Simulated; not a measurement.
# One crystal, many levels of theory: SnGe (honeycomb monolayer), part 2 of 2

Wanted: a ladder of band gaps for SnGe (honeycomb monolayer), cheapest first.

Density functionals, hybrids and G0W0, plane waves, PAW. Known limits of the many-body steps: not at the basis limit; coarse mesh for a sheet; no spin-orbit coupling.

So far. Step 5 (HSE06 on the 3×3×1 mesh): The gap stands +0.15 eV against PBEsol. Step 6 (PBE0 on the 3×3×1 mesh): The gap stands +0.77 eV against PBEsol.

In doubt: masses and optical values from hybrid runs of this build are listed as unsure (step 8), which bears on the screening that GW takes from such a start.

**7. G0W0@PBEsol, 6×6×1 mesh, 767 empty bands, screening to 90 eV, PAW set soft_1 files**

G0W0 replaces the xc potential by the self-energy, built once from these orbitals. Only a window of levels is corrected, while the sums run over the empty bands that the input names. This step takes PAW set soft_1 files.

This step: G0W0 on PBEsol, plane waves, PAW; PAW set soft_1.

input.yaml

```yaml
crystal:
  lattice:
    - [4.3015682182, 0.0, 0.0]
    - [-2.1507841091, 3.725267353, 0.0]
    - [0.0, 0.0, 24.7]
  atoms:
    - { symbol: Sn, position: [0.3333333333, 0.6666666667, 0.484847451] }
    - { symbol: Ge, position: [0.6666666667, 0.3333333333, 0.515152549] }
  periodic: [true, true, false]
kpoints:
  mp_grid: { grid: [6, 6, 1] }
hamiltonian:
  xc: pbesol
  pseudopotentials: { kind: paw, paw: { folder: soft_1 }, xc_functional: pbe }
scf:
  occupations: { method: fixed }
  convergence: { dr2_threshold: 1.0e-10 }
gw:
  n_empty_bands: 767
  ecut_chi: 90.0
  qp_bands: [v2, c2]
  qp_kpoints: band_edges
  screening: { model: contour_deformation }
```

Command:

```sh
$ dft run input.yaml --threads 8 --pin off --max-ram 17510MiB --backend cpu --events-out ev --progress --plain --runs-dir out
```

Numbers of over 12 decimals in the logs are rounded to 6 here.

Output:

```text
[...]
Crystal: 2 atoms, lattice volume = 395.805 Å³
Basis set: ecut = 420 eV, 7673 PW (Γ)
Bands: 18, of which v1, the nominal top of the filled ones, is band 14 counted from 1 (13 counted from 0)
Symmetry: 6 space group operations
[...]
k-points: 7 of 36 (time reversal used)
[...]
1    16     -2.1066    -5.3620    -3.6948    -8.9210  0.5444    -2.2375    -2.2424  root ?
[...]
6    13     -7.7222   -13.8866     2.4474   -11.3481  0.4784    -7.8159    -7.8134  root ?
     6    14     -4.5008   -11.0925    -0.0472   -11.0152  0.5612    -4.6305    -4.6253  root ?
     6    15     -4.3032    -8.3448    -2.4864   -10.7467  0.5675    -4.3855    -4.3877  root ?
     6    16     -0.3598    -3.9166    -3.7486    -7.5417  0.5970    -0.4781    -0.4833  root ?
[key lines of the parts left out:]
SCF converged after 10 iterations
Free energy (F): -10202.149072 eV
Fermi energy:    -4.500768 eV
```

The job ended after 6.4 min (8 threads of Arm Neoverse V2, shared host; peak memory 14 GiB).

This step gave:

- bands summed: 781
- plane waves in the screening matrix: 777
- G0W0 gap on the mesh: 0.2376 eV
- k of the valence top: 0.3333, 0.3333, 0
- k of the conduction bottom: 0.3333, 0.3333, 0
- starting gap on the mesh: 0.1975 eV
- least direct G0W0 gap on the computed points: 0.2376 eV

The gap on the mesh goes from 0.20 eV to 0.24 eV, a correction of +0.04 eV. The program marks an edge row as in doubt. Between the two edge states, bare exchange in place of the xc potential would open the gap by 2.48 eV, and correlation takes back 2.44 eV.

**8. G0W0@HSE06, 6×6×1 mesh, 356 empty bands, screening to 54 eV, PAW set soft_1 files**

The same correction from a different start measures what one shot leaves open. Bands and cutoff are not those of the step before, so part of the change comes from them.

This step: G0W0 on HSE06, plane waves, PAW; PAW set soft_1.

input.yaml, the sections that differ from step 7:

```yaml
hamiltonian:
  xc: hse06
  pseudopotentials: { kind: paw, paw: { folder: soft_1 } }
scf:
  occupations: { method: fixed }
gw:
  n_empty_bands: 356
  ecut_chi: 54.0
  qp_bands: [v2, c2]
  qp_kpoints: band_edges
  screening: { model: contour_deformation }
# crystal, kpoints: as in step 7
```

Output:

```text
[...]
Crystal: 2 atoms, lattice volume = 395.805 Å³
Basis set: ecut = 420 eV, 7673 PW (Γ)
Bands: 18, of which v1, the nominal top of the filled ones, is band 14 counted from 1 (13 counted from 0)
Symmetry: 6 space group operations
[...]
k-points: 7 of 36 (time reversal used)
[...]
5    15     -3.3892    -7.6245    -2.8261   -10.4283  0.5682    -3.4114    -3.4115  root ?
     5    16     -0.8610    -7.3041    -3.8289   -11.1004  0.6052    -0.8932    -0.8936  root
     6    13     -8.2850   -13.9303     2.3208   -11.8458  0.4831    -8.0634    -8.0488  root ?
     6    14     -4.5711   -11.0194     0.1465   -10.8754  0.5808    -4.5686    -4.5686  root ?
     6    15     -4.2343    -8.0777    -2.3093   -10.3892  0.5860    -4.2322    -4.2322  root ?
     6    16     -0.0573    -3.6521    -3.4322    -6.8330  0.6399    -0.2959    -0.3086  root
[key lines of the parts left out:]
Free energy (F): -10323.115775 eV
Fermi energy:    -4.571098 eV
```

Run time: 3.8 min. Hardware: 8 threads; peak memory 5.5 GiB; 28 min of CPU time.

Numbers from this step:

```
bands summed                                 : 370
plane waves in the screening matrix          : 383
G0W0 gap on the mesh                         : 0.3364 eV
k of the valence top                         : 0.3333, 0.3333, 0
k of the conduction bottom                   : 0.3333, 0.3333, 0
starting gap on the mesh                     : 0.3368 eV
least direct G0W0 gap on the computed points : 0.3364 eV
```

Against the run with 6×6×1 mesh, 767 empty bands, screening to 90 eV, PAW set soft_1 files on PBEsol, the gap moves by +0.10 eV, while the start moved by +0.14 eV.

**9. Gap and cost by level**

Times are wall times on 8 threads of Arm Neoverse V2, shared host, good to a factor of about two. G0W0 rows are gaps on the mesh, lowered by the amount that the mesh misses the start's edges, a rough step that assumes the same correction there, and left as they are where G0W0 moved an edge. Each GW time includes its own self-consistent start, and the row with a band path holds that path's cost.

```
      level   mesh  empty bands, cutoff  gap (eV)  least direct gap (eV)     time
     PBEsol  6×6×1                    -      0.20                   0.20    2.4 s
 PBEsol+SOC  6×6×1                    -      0.17                   0.17     12 s
     r2SCAN  6×6×1                    -      0.25                   0.25    3.3 s
      HSE06  3×3×1                    -      0.35                   0.35     14 s
       PBE0  3×3×1                    -      0.97                   0.97     14 s
G0W0@PBEsol  6×6×1           767, 90 eV      0.24                      -  6.4 min
 G0W0@HSE06  6×6×1           356, 54 eV      0.34                      -  3.8 min
```

**10. Summary of results**

```
PBEsol           : 0.20 eV
PBEsol+SOC       : 0.17 eV
r2SCAN           : 0.25 eV
HSE06            : 0.35 eV
PBE0             : 0.97 eV
G0W0@PBEsol      : 0.24 eV (781 bands)
G0W0@HSE06       : 0.34 eV (370 bands)
how G0W0 is read : gap on the mesh, lowered by the amount that the mesh misses the start's edges, a rough step that assumes the same correction there
known limits     : not at the basis limit; coarse mesh for a sheet; no spin-orbit coupling
```

**Reading.** The lowest rung within 0.25 eV of G0W0@PBEsol is PBEsol (0.20 eV). Of the functionals, r2SCAN lies nearest G0W0@PBEsol (+0.01 eV), at 0.0086 times its time. The G0W0 values span 0.10 eV over their starting points, which themselves span 0.14 eV; the highest and lowest are at different counts of bands, so the spread is not like for like. PBE0 lies 0.62 eV above HSE06, from the long-range exchange that HSE06 screens away. Spin-orbit coupling changes the PBEsol gap by −0.03 eV; only rows marked SOC hold it. The G0W0 rows differ in bands and cutoff, so their differences hold a basis part of either sign. Bands and cutoff are finite, so the gap is not at the basis limit. The miss can reach some tenths of an eV and take either sign; the mesh is an error of its own. The mesh in the plane is coarse for a sheet; gap and any exciton binding can still move on denser ones. The program marks a band-edge row as in doubt, so the gap is less sure than its digits.

[Paths, hosts, dates, memory and timing lines, banners, echoed tables and standing remarks are left out of the program output.]

[Logs are printed without paths, hosts, clocks, repeated set-up lines and the standing remarks that a program may print on its own settings, such as how far it seeks lower states.]

[Runs of the session that timed out or met a known fault of the program may be left out.]

[Cells called generated may have been cut or substituted from an entry of the Crystallography Open Database or the Materials Project.]

[Hosts, paths, dates, database ids (printed as entryN), source tags and the programs' standing remarks are cut or masked in the printed files.]
